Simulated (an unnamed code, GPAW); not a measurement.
# 1T-SrBrI 3 layers, AA: work function by functional and basis

Wanted: work functions and dipole of 1T-SrBrI 3 layers, AA, with the cost of each level. Where a layer proves gapped, the work function hangs on where the smearing puts the Fermi level, and the band edges take its place.

Method: unnamed-code plane waves; layer without images along its normal, relaxation of atoms and in-plane cell, with D3(BJ) dispersion, in the first sound run; inputs show where later runs differ, in GPAW 26.7.0 and the unnamed code.

## (1) The structure

The cell holds 9 atoms: 3 I, 3 Sr and 3 Br. Its edges and angles: a = 4.390 Å, b = 4.390 Å, c = 35.871 Å, α = 90.0°, β = 90.0°, γ = 120.0°. Regions: layer 1: 1T-SrBrI, 3 atoms (1 I, 1 Sr and 1 Br); layer 2: 1T-SrBrI, 3 atoms (1 I, 1 Sr and 1 Br); layer 3: 1T-SrBrI, 3 atoms (1 I, 1 Sr and 1 Br). Vacuum lies along c.

## (2) Relaxation

The atoms are relaxed first, since the surface dipole, and with it the work function, follows the positions of the outer layers.

input.yaml reads:

```yaml
crystal:
  lattice:
    - [4.390315, 0.0, 0.0]
    - [-2.1951575, 3.8021243206, 0.0]
    - [0.0, 0.0, 35.8714121614]
  atoms:
    - { symbol: I, position: [0.6666666667, 0.3333333333, 0.2508961721] }
    - { symbol: Sr, position: [0.0, 0.0, 0.3081564915] }
    - { symbol: Br, position: [0.3333333333, 0.6666666667, 0.3565644604] }
    - { symbol: I, position: [0.6666666667, 0.3333333333, 0.4471658559] }
    - { symbol: Sr, position: [0.0, 0.0, 0.5044261752] }
    - { symbol: Br, position: [0.3333333333, 0.6666666667, 0.5528341441] }
    - { symbol: I, position: [0.6666666667, 0.3333333333, 0.6434355396] }
    - { symbol: Sr, position: [0.0, 0.0, 0.700695859] }
    - { symbol: Br, position: [0.3333333333, 0.6666666667, 0.7491038279] }
  periodic: [true, true, false]
kpoints:
  mp_grid: { grid: [9, 9, 1] }
hamiltonian:
  xc: pbe
  dispersion: d3bj
scf:
  occupations: { method: fermi_dirac, width: 0.05 }
relax:
  f_tol: 0.01
  max_steps: 90
  cell: {}
```

Started as:

```
$ dft run input.yaml --threads 4 --pin off --max-ram 8192MiB --backend cpu --events-out ev --progress --plain --runs-dir out
```

Numbers of over 12 decimals in the logs are rounded to 6 here.

The program printed:

```text
Warning: crystal.periodic: the lattice vector that does not repeat stood 0.000° off the slab's normal, 35.871 Å along it as the deck builds it. The run solves the slab on a vector along the normal, 59.543 Å long, with every atom where it was (on the deck's vector they left 18.00 Å outside them, and the widest stretch free of ions among them is 3.25 Å). A fractional position that the run reports is one of the run's ce [...]
crystal.periodic: the lattice vector that does not repeat stood 0.000° off the slab's normal, 35.871 Å along it as the deck builds it. The run solves the slab on a vector along the normal, 59.543 Å long, with every atom where it was (on the deck's vector they left 18.00 Å outside them, and the widest stretch free of ions among them is 3.25 Å). A fractional position that the run reports is one of the run's cell, which [...]
Engine: dft, x86_64-unknown-linux-gnu
Pseudopotentials: kind: paw
Pseudopotential: I, paw, valence charge 17, recommended cutoff 420 eV (normal), I.paw
Pseudopotential: Sr, paw, valence charge 10, recommended cutoff 420 eV (normal), Sr.paw
Pseudopotential: Br, paw, valence charge 7, recommended cutoff 420 eV (normal), Br.paw
Functional definition: PBE
  parameter kappa = 0.804
  parameter beta = 0.066725
  exchange = pbe_x(kappa = kappa, mu = beta*pi^2/3)
  correlation = pbe_c(beta = beta)
Crystal: 9 atoms, lattice volume = 993.920 Å³
Basis set: ecut = 420 eV, 19573 PW (Γ), exchange–correlation on 60×60×800 points (8 copies of the dense FFT grid, shifted against one another)
Bands: 62, of which v1, the nominal top of the filled ones, is band 51 counted from 1 (50 counted from 0)
Symmetry: 6 space group operations
Space group: P3m1 (ITA 156), of the structure as read, at distance tolerance 1.0e-4 Å
k-points: 12 of 81 (time reversal used)
Non-local potential: I, projectors of the file, l = 0: 2, l = 1: 2, l = 2: 2, l = 3: 2
Non-local potential: Sr, projectors of the file, l = 0: 3, l = 1: 2, l = 2: 2
Non-local potential: Br, projectors of the file, l = 0: 2, l = 1: 2, l = 2: 2
PAW form: soft (Blöchl's): semilocal exchange-correlation on the pseudo side does not see the compensation charge
PAW one-centre angular grid: I, 590 points (default); XC on 64 Gauss nodes
PAW one-centre angular grid: Sr, 110 points (default); XC on 64 Gauss nodes
PAW one-centre angular grid: Br, 110 points (default); XC on 64 Gauss nodes
Initial density: superposition of atomic densities (neutral atoms: chi_scale 0, normalization atom), corrected by the library's trained network
Initial wavefunctions: pseudopotential atomic-orbital guess
Functional: x = pbe(κ = 0.804, μ = 0.219515), c = pbe(β = 0.066725)
SCF iter   1: F=—  HF=-41539.879874 eV  |F-HF|=—  |Δ(HF+E_count)|=         —  Δρ=4.07e-4  dr2=6.42e-3  ethr=1.77e-3  ⟨swp⟩=23.1  Hψ=6339  notcnv=0  defer=3
preconditioner: auto → Resta (q_TF=auto, 1.867 Å⁻¹)  ε∞=1.8  [insulator: Δε(μ)=3.653 eV  Ē_g=9.399 eV  σ=0.050 eV  W_gap=1.00  n_scr=136 (ndim 8)  ℏωp=8.2 eV  f_vac=0.642  D(μ)=0.00/eV (n_scr^D=0)  ε∞_Penn≈1.8  vacuum switching on, ρ_ref=6.4e-3 e/Å³]
SCF iter   2: F=—  HF=-41539.888493 eV  |F-HF|=—  |Δ(HF+E_count)|=   8.62e-3  Δρ=2.12e-4  dr2=9.78e-4  ethr=6.29e-6  ⟨swp⟩=3.9  Hψ=2141  notcnv=0  defer=47
SCF iter   3: F=—  HF=-41539.888751 eV  |F-HF|=—  |Δ(HF+E_count)|=   2.57e-4  Δρ=1.09e-4  dr2=1.68e-4  ethr=9.59e-7  ⟨swp⟩=3.8  Hψ=1493  notcnv=0  defer=47
SCF iter   4: F=—  HF=-41539.888986 eV  |F-HF|=—  |Δ(HF+E_count)|=   2.36e-4  Δρ=4.29e-5  dr2=4.03e-5  ethr=1.65e-7  ⟨swp⟩=3.1  Hψ=1360  notcnv=0  defer=47
SCF iter   5: F=—  HF=-41539.889158 eV  |F-HF|=—  |Δ(HF+E_count)|=   1.72e-4  Δρ=1.32e-5  dr2=1.75e-6  ethr=3.95e-8  ⟨swp⟩=2.5  Hψ=1004  notcnv=0  defer=48
SCF iter   6: F=—  HF=-41539.889161 eV  |F-HF|=—  |Δ(HF+E_count)|=   3.22e-6  Δρ=4.45e-6  dr2=2.38e-7  ethr=1.72e-9  ⟨swp⟩=2.9  Hψ=1554  notcnv=0  defer=48
SCF iter   7: F=-41539.889162 eV  HF=-41539.889162 eV  |F-HF|=5.13e-8  |Δ(HF+E_count)|=   2.76e-7  Δρ=1.31e-6  dr2=2.04e-8  ethr=9.80e-11  ⟨swp⟩=6.8  Hψ=3217  notcnv=0
SCF 1 converged in 7 iterations: F = -41539.889162 eV  dr2 = 2.04e-8
  greatest PAW one-centre occupation: 0.999 electrons in one spin orbital (limit 2), on the I atom at site 3 (counted from 0), in its partial waves of l = 2
relax step   1: F+E_penalty+E_count = -41539.88916166 eV  Δ(F+E_penalty+E_count) = +0.000e0 eV  max|allowed force component| = 3.150e-1 eV/Å  Δτ_max = 0.0000 Å  P = +1.971 N/m  Ω = 993.920 Å³  fix = [c, alpha, beta]  reactions: c +0.000 N/m  (7 SCF iters, dr2 threshold 1.00e-7 eV, accepted)
Crystal: 9 atoms, lattice volume = 1033.098 Å³
Basis set: ecut = 420 eV, 20269 PW (Γ), exchange–correlation on 60×60×800 points (8 copies of the dense FFT grid, shifted against one another)
Initial density: handed on by an earlier stage of this run
Initial wavefunctions: those handed on with the density
iter 1 solved again at ethr=7.45e-5 eV; its pass at ethr=3.10e-3 eV (dr2=7.60e-2 eV) is discarded
SCF iter   1: F=—  HF=-41540.070184 eV  |F-HF|=—  |Δ(HF+E_count)|=         —  Δρ=2.11e-3  dr2=7.66e-2  ethr=7.45e-5  ⟨swp⟩=4.5  Hψ=5468  notcnv=0
preconditioner: auto → Resta (q_TF=auto, 1.855 Å⁻¹)  ε∞=1.7  [insulator: Δε(μ)=3.954 eV  Ē_g=9.439 eV  σ=0.050 eV  W_gap=1.00  n_scr=136 (ndim 8)  ℏωp=8.0 eV  f_vac=0.650  D(μ)=0.00/eV (n_scr^D=0)  ε∞_Penn≈1.7  vacuum switching on, ρ_ref=6.5e-3 e/Å³]
SCF iter   2: F=—  HF=-41540.056758 eV  |F-HF|=—  |Δ(HF+E_count)|=   1.34e-2  Δρ=9.63e-4  dr2=8.50e-3  ethr=7.45e-5  ⟨swp⟩=4.9  Hψ=1743  notcnv=0  defer=35
SCF iter   3: F=—  HF=-41540.056944 eV  |F-HF|=—  |Δ(HF+E_count)|=   1.85e-4  Δρ=3.97e-4  dr2=1.87e-3  ethr=8.34e-6  ⟨swp⟩=2.9  Hψ=1197  notcnv=0  defer=34
SCF iter   4: F=—  HF=-41540.057300 eV  |F-HF|=—  |Δ(HF+E_count)|=   3.56e-4  Δρ=8.87e-5  dr2=3.31e-4  ethr=1.84e-6  ⟨swp⟩=2.6  Hψ=1076  notcnv=0  defer=34
SCF iter   5: F=—  HF=-41540.057401 eV  |F-HF|=—  |Δ(HF+E_count)|=   1.01e-4  Δρ=4.24e-5  dr2=2.03e-5  ethr=3.25e-7  ⟨swp⟩=3.1  Hψ=1341  notcnv=0  defer=37
SCF iter   6: F=—  HF=-41540.057412 eV  |F-HF|=—  |Δ(HF+E_count)|=   1.09e-5  Δρ=1.05e-5  dr2=1.13e-6  ethr=1.99e-8  ⟨swp⟩=3.2  Hψ=1270  notcnv=0  defer=38
SCF iter   7: F=-41540.057413 eV  HF=-41540.057413 eV  |F-HF|=2.97e-8  |Δ(HF+E_count)|=   1.03e-6  Δρ=2.69e-6  dr2=1.60e-7  ethr=8.82e-10  ⟨swp⟩=6.7  Hψ=3131  notcnv=0
SCF 2 converged in 7 iterations: F = -41540.057413 eV  dr2 = 1.60e-7
  greatest PAW one-centre occupation: 0.999 electrons in one spin orbital (limit 2), on the I atom at site 6 (counted from 0), in its partial waves of l = 2
[...]
SCF iter   4: F=—  HF=-41540.116779 eV  |F-HF|=—  |Δ(HF+E_count)|=   4.14e-5  Δρ=6.85e-5  dr2=4.03e-5  ethr=3.59e-6  ⟨swp⟩=2.7  Hψ=1003  notcnv=0  defer=5
SCF iter   5: F=—  HF=-41540.116984 eV  |F-HF|=—  |Δ(HF+E_count)|=   2.05e-4  Δρ=3.47e-5  dr2=8.40e-6  ethr=3.96e-8  ⟨swp⟩=3.0  Hψ=1571  notcnv=0  defer=13
SCF iter   6: F=-41540.116989 eV  HF=-41540.116990 eV  |F-HF|=1.45e-7  |Δ(HF+E_count)|=   5.90e-6  Δρ=6.09e-6  dr2=7.14e-7  ethr=8.82e-10  ⟨swp⟩=5.6  Hψ=3969  notcnv=0
SCF 3 converged in 6 iterations: F = -41540.116989 eV  dr2 = 7.14e-7
relax step   3: F+E_penalty+E_count = -41540.11698944 eV  Δ(F+E_penalty+E_count) = -5.958e-2 eV  max|allowed force component| = 6.384e-2 eV/Å  Δτ_max = 0.1947 Å  P = +1.039 N/m  Ω = 1067.396 Å³  energy of the carried Pulay correction = -1.407e-3 eV  fix = [c, alpha, beta]  reactions: c +0.000 N/m  (6 SCF iters, dr2 threshold 9.00e-7 eV, accepted)
[...]
relax step   4: F+E_penalty+E_count = -41540.14234993 eV  Δ(F+E_penalty+E_count) = -2.536e-2 eV  max|allowed force component| = 3.473e-2 eV/Å  Δτ_max = 0.1986 Å  P = +0.231 N/m  Ω = 1094.328 Å³  energy of the carried Pulay correction = -1.898e-3 eV  fix = [c, alpha, beta]  reactions: c +0.000 N/m  (7 SCF iters, dr2 threshold 3.47e-7 eV, accepted)
[...]
relax step   5: F+E_penalty+E_count = -41540.14632662 eV  Δ(F+E_penalty+E_count) = -3.977e-3 eV  max|allowed force component| = 7.938e-3 eV/Å  Δτ_max = 0.1312 Å  P = -0.054 N/m  Ω = 1106.095 Å³  energy of the carried Pulay correction = -2.108e-3 eV  fix = [c, alpha, beta]  reactions: c -0.000 N/m  (8 SCF iters, dr2 threshold 7.54e-8 eV, accepted)
[...]
relax step   6: F+E_penalty+E_count = -41540.14641638 eV  Δ(F+E_penalty+E_count) = -8.976e-5 eV  max|allowed force component| = 3.793e-3 eV/Å  Δτ_max = 0.0101 Å  P = -0.030 N/m  Ω = 1105.381 Å³  energy of the carried Pulay correction = -2.096e-3 eV  fix = [c, alpha, beta]  reactions: c -0.000 N/m  (7 SCF iters, dr2 threshold 9.42e-10 eV, accepted)
Basis set: ecut = 420 eV, 21721 PW (Γ), exchange–correlation on 64×64×800 points (8 copies of the dense FFT grid, shifted against one another)
Initial wavefunctions: pseudopotential atomic-orbital guess (no wavefunctions were taken with the density)
iter 1 solved again at ethr=4.15e-7 eV; its pass at ethr=3.10e-3 eV (dr2=4.23e-4 eV) is discarded
SCF iter   1: F=—  HF=-41540.069619 eV  |F-HF|=—  |Δ(HF+E_count)|=         —  Δρ=4.56e-4  dr2=7.77e-5  ethr=4.15e-7  ⟨swp⟩=6.7  Hψ=9883  notcnv=0
preconditioner: auto → Resta (q_TF=auto, 1.834 Å⁻¹)  ε∞=1.8  [insulator: Δε(μ)=3.744 eV  Ē_g=8.064 eV  σ=0.050 eV  W_gap=1.00  n_scr=148 (ndim 8)  ℏωp=7.2 eV  f_vac=0.667  D(μ)=0.00/eV (n_scr^D=0)  ε∞_Penn≈1.8  vacuum switching on, ρ_ref=4.7e-3 e/Å³]
SCF iter   2: F=—  HF=-41540.124385 eV  |F-HF|=—  |Δ(HF+E_count)|=   5.48e-2  Δρ=2.29e-4  dr2=1.78e-5  ethr=7.62e-8  ⟨swp⟩=3.4  Hψ=1371  notcnv=0
SCF iter   3: F=—  HF=-41540.143319 eV  |F-HF|=—  |Δ(HF+E_count)|=   1.89e-2  Δρ=9.36e-5  dr2=4.49e-6  ethr=1.75e-8  ⟨swp⟩=4.2  Hψ=1559  notcnv=0
SCF iter   4: F=—  HF=-41540.148009 eV  |F-HF|=—  |Δ(HF+E_count)|=   4.69e-3  Δρ=1.50e-5  dr2=1.21e-6  ethr=4.40e-9  ⟨swp⟩=3.2  Hψ=1393  notcnv=0
SCF iter   5: F=—  HF=-41540.148173 eV  |F-HF|=—  |Δ(HF+E_count)|=   1.63e-4  Δρ=2.31e-6  dr2=8.30e-8  ethr=1.19e-9  ⟨swp⟩=3.2  Hψ=1373  notcnv=0
SCF iter   6: F=—  HF=-41540.148178 eV  |F-HF|=—  |Δ(HF+E_count)|=   5.53e-6  Δρ=5.93e-7  dr2=7.14e-9  ethr=8.14e-11  ⟨swp⟩=3.0  Hψ=1200  notcnv=0
SCF iter   7: F=—  HF=-41540.148178 eV  |F-HF|=—  |Δ(HF+E_count)|=   2.75e-7  Δρ=1.88e-7  dr2=1.09e-9  ethr=7.00e-12  ⟨swp⟩=2.5  Hψ=1296  notcnv=0
SCF iter   8: F=—  HF=-41540.148178 eV  |F-HF|=—  |Δ(HF+E_count)|=   1.48e-9  Δρ=6.06e-8  dr2=1.25e-10  ethr=1.07e-12  ⟨swp⟩=2.9  Hψ=1198  notcnv=0
SCF iter   9: F=—  HF=-41540.148178 eV  |F-HF|=—  |Δ(HF+E_count)|=  1.16e-10  Δρ=2.29e-8  dr2=1.52e-11  ethr=1.00e-12  ⟨swp⟩=1.9  Hψ=775  notcnv=0
SCF iter  10: F=-41540.148178 eV  HF=-41540.148178 eV  |F-HF|=9.90e-10  |Δ(HF+E_count)|=  7.42e-10  Δρ=9.33e-9  dr2=2.34e-12  ethr=1.00e-12  ⟨swp⟩=9.2  Hψ=4444  notcnv=0
SCF 7 converged in 10 iterations: F = -41540.148178 eV  dr2 = 2.34e-12
relax step   7: F+E_penalty+E_count = -41540.14817835 eV  Δ(F+E_penalty+E_count) = -1.762e-3 eV  max|allowed force component| = 3.712e-3 eV/Å  Δτ_max = 0.0000 Å  P = -0.031 N/m  Ω = 1105.381 Å³  fix = [c, alpha, beta]  reactions: c -0.000 N/m  stress off target by 3.08e-2 N/m on what of the cell is left free  SCF on the basis re-selected at this cell (its energy is not comparable with the rows above)  (10 SCF iters)
basis re-selected at this cell: Δ(F+E_penalty+E_count) = -1.762e-3 eV, ΔP = -0.001 N/m vs the last step (what re-selecting the basis moved, of the pressure what is left beyond the Pulay correction that the steps carried, after the strain that the cell walked since its last selection, with what the two solves' SCF thresholds leave and, on support functions, any second-order correction that the steps lacked; it is no measure of the basis error at this ecutwfc). The dense FFT grid was sized anew with the basis: this SCF ran on 32×32×400 points, the steps before it on 30×30×400, so part of this shift can come from that change (see relax.cell in the input reference). [rest of the remark cut]
SCF converged after 10 iterations
Free energy (F): -41540.148178 eV
Harris-Foulkes:  -41540.148178 eV  (|F-HF|=9.90e-10)
Internal energy: -41540.148178 eV  (E = F + TS)
E sigma→0 (E₀):  -41540.148178 eV
Fermi energy:    -4.639842 eV
--- Per-component energies (eV) ---
  E_band       = -2647.885552
  E_kinetic    = 1702.604199
  E_local      = -441924.025837  (includes V_loc(G=0)·N_el)
  E_nonlocal   = 546.076655
  E_hartree    = 219811.030999
  E_xc         = -1699.446138
  E_vxc        = -1184.682481  (∫ρ·V_xc dr)
  E_paw        = -29274.562206  (= ΣΔE_a)
  E_vpaw       = -1409.920431  (= ΣTr[D̂ρ^β])
  E_aug_tail   = -0.000017  (compensation charges beyond the density's cutoff)
  E_ewald      = 209300.145535
  E_disp       = -1.971370  (pairwise vdW)
  E_smearing   = -0.000000  (= −TS)
  E_closure    = -0.000000  (closes the sum)
  Σ components = -41540.148178   (vs F -41540.148178, Δ=0.00e0)
--- Forces (eV/Å), atoms counted from 1 ---
  atom   1  I      0.00000000     0.00000000     0.00119929
  atom   2  Sr    -0.00000000    -0.00000000    -0.00088971
  atom   3  Br     0.00000000    -0.00000000     0.00040730
  atom   4  I      0.00000000     0.00000000     0.00371233
  atom   5  Sr    -0.00000000    -0.00000000    -0.00366236
  atom   6  Br     0.00000000    -0.00000000    -0.00014968
  atom   7  I      0.00000000     0.00000000     0.00345174
  atom   8  Sr     0.00000000    -0.00000000    -0.00368052
  atom   9  Br     0.00000000    -0.00000000    -0.00038870
  max |Σ_I F_I| component: 2.97e-7 eV/Å
--- 2D stress c σ (N/m, compression-positive) ---
       -0.030815       0.000000       0.000000
        0.000000      -0.030815       0.000000
        0.000000       0.000000      -0.000000
  P = ½ c Tr σ = -0.0308 N/m
--- Relaxed structure (6 steps of the walk, 6 accepted, 1 SCFs on fresh bases) ---
  F+E_penalty+E_count = -41540.14817835 eV   max|allowed force component| = 3.712e-3 eV/Å   (the final SCF, on the basis selected at the relaxed cell)
  cell:  # Å, volume = 1105.3805 Å³
    - [4.629945, 0.0, 0]
    - [-2.314973, 4.009650, 0]
    - [0, 0, 59.542824]
  atoms:
    - { symbol: I, position: [0.666667, 0.333333, 0.163091] }
    - { symbol: Sr, position: [0, 0, 0.194716] }
    - { symbol: Br, position: [0.333333, 0.666667, 0.219967] }
    - { symbol: I, position: [0.666667, 0.333333, 0.272695] }
    - { symbol: Sr, position: [0, 0, 0.304190] }
    - { symbol: Br, position: [0.333333, 0.666667, 0.329399] }
    - { symbol: I, position: [0.666667, 0.333333, 0.382123] }
    - { symbol: Sr, position: [0, 0, 0.413677] }
    - { symbol: Br, position: [0.333333, 0.666667, 0.439154] }
```

Elapsed: 82 s, on 4 threads of AMD EPYC 9R14 (Zen 4), shared host; peak memory 2.1 GiB.

Relaxation path:

```csv
step,energy less that of the first step (eV),largest force component (eV/Å),volume (Å³)
1,0.0000,0.3150,993.92
2,-0.1683,0.0341,1033.10
3,-0.2278,0.0638,1067.40
4,-0.2532,0.0347,1094.33
5,-0.2572,0.0079,1106.09
6,-0.2573,0.0038,1105.38
7*,-0.2590,0.0037,1105.38
```

Relaxation steps marked * repeat the geometry before them on a plane-wave basis chosen anew for their cell, so energy and pressure can jump there.

The run keeps the 6 symmetry operations that it works with, so distortions that break them were not tested.

| cell as run | before | after | change |
| --- | --- | --- | --- |
| a (Å) | 4.390 | 4.630 | +5.5 % |
| b (Å) | 4.390 | 4.630 | +5.5 % |

The atoms that moved most (Å, along periodic axes as changes of fractional coordinates times the final cell, across vacuum about the mean position):

| atom | dx | dy | dz | length |
| --- | --- | --- | --- | --- |
| Br9 | 0.000 | 0.000 | -0.723 | 0.723 |
| I1 | 0.000 | 0.000 | 0.711 | 0.711 |
| Sr2 | 0.000 | 0.000 | 0.540 | 0.540 |
| Sr8 | 0.000 | 0.000 | -0.503 | 0.503 |
| I7 | 0.000 | 0.000 | -0.328 | 0.328 |
| Br3 | 0.000 | 0.000 | 0.307 | 0.307 |
| Br6 | 0.000 | 0.000 | -0.218 | 0.218 |
| I4 | 0.000 | 0.000 | 0.197 | 0.197 |

The relaxed structure:

```cif
data_structure
_symmetry_space_group_name_H-M 'P 1'
_symmetry_Int_Tables_number 1
_cell_length_a 4.6299
_cell_length_b 4.6299
_cell_length_c 59.5428
_cell_angle_alpha 90.000
_cell_angle_beta 90.000
_cell_angle_gamma 120.000
_cell_volume 1105.38
loop_
_atom_site_label
_atom_site_type_symbol
_atom_site_fract_x
_atom_site_fract_y
_atom_site_fract_z
_atom_site_occupancy
I1 I 0.66667 0.33333 0.16309 1
Sr2 Sr 0.00000 0.00000 0.19472 1
Br3 Br 0.33333 0.66667 0.21997 1
I4 I 0.66667 0.33333 0.27269 1
Sr5 Sr 0.00000 0.00000 0.30419 1
Br6 Br 0.33333 0.66667 0.32940 1
I7 I 0.66667 0.33333 0.38212 1
Sr8 Sr 0.00000 0.00000 0.41368 1
Br9 Br 0.33333 0.66667 0.43915 1
```

This step gave:

| Item | Value |
| --- | --- |
| free energy | -41540.1482 eV |
| gap by band count | 3.743 eV |
| symmetry operations | 6 |

The relaxation lowered the energy of the cell by 0.259 eV.

(Continued in part 2 of 3.)

[Logs are printed without paths, hosts, clocks, repeated set-up lines and the standing remarks that a program may print on its own settings, such as how far it seeks lower states.]

[Hosts, paths, dates, database ids (printed as entryN), source tags and the programs' standing remarks are cut or masked in the printed files.]
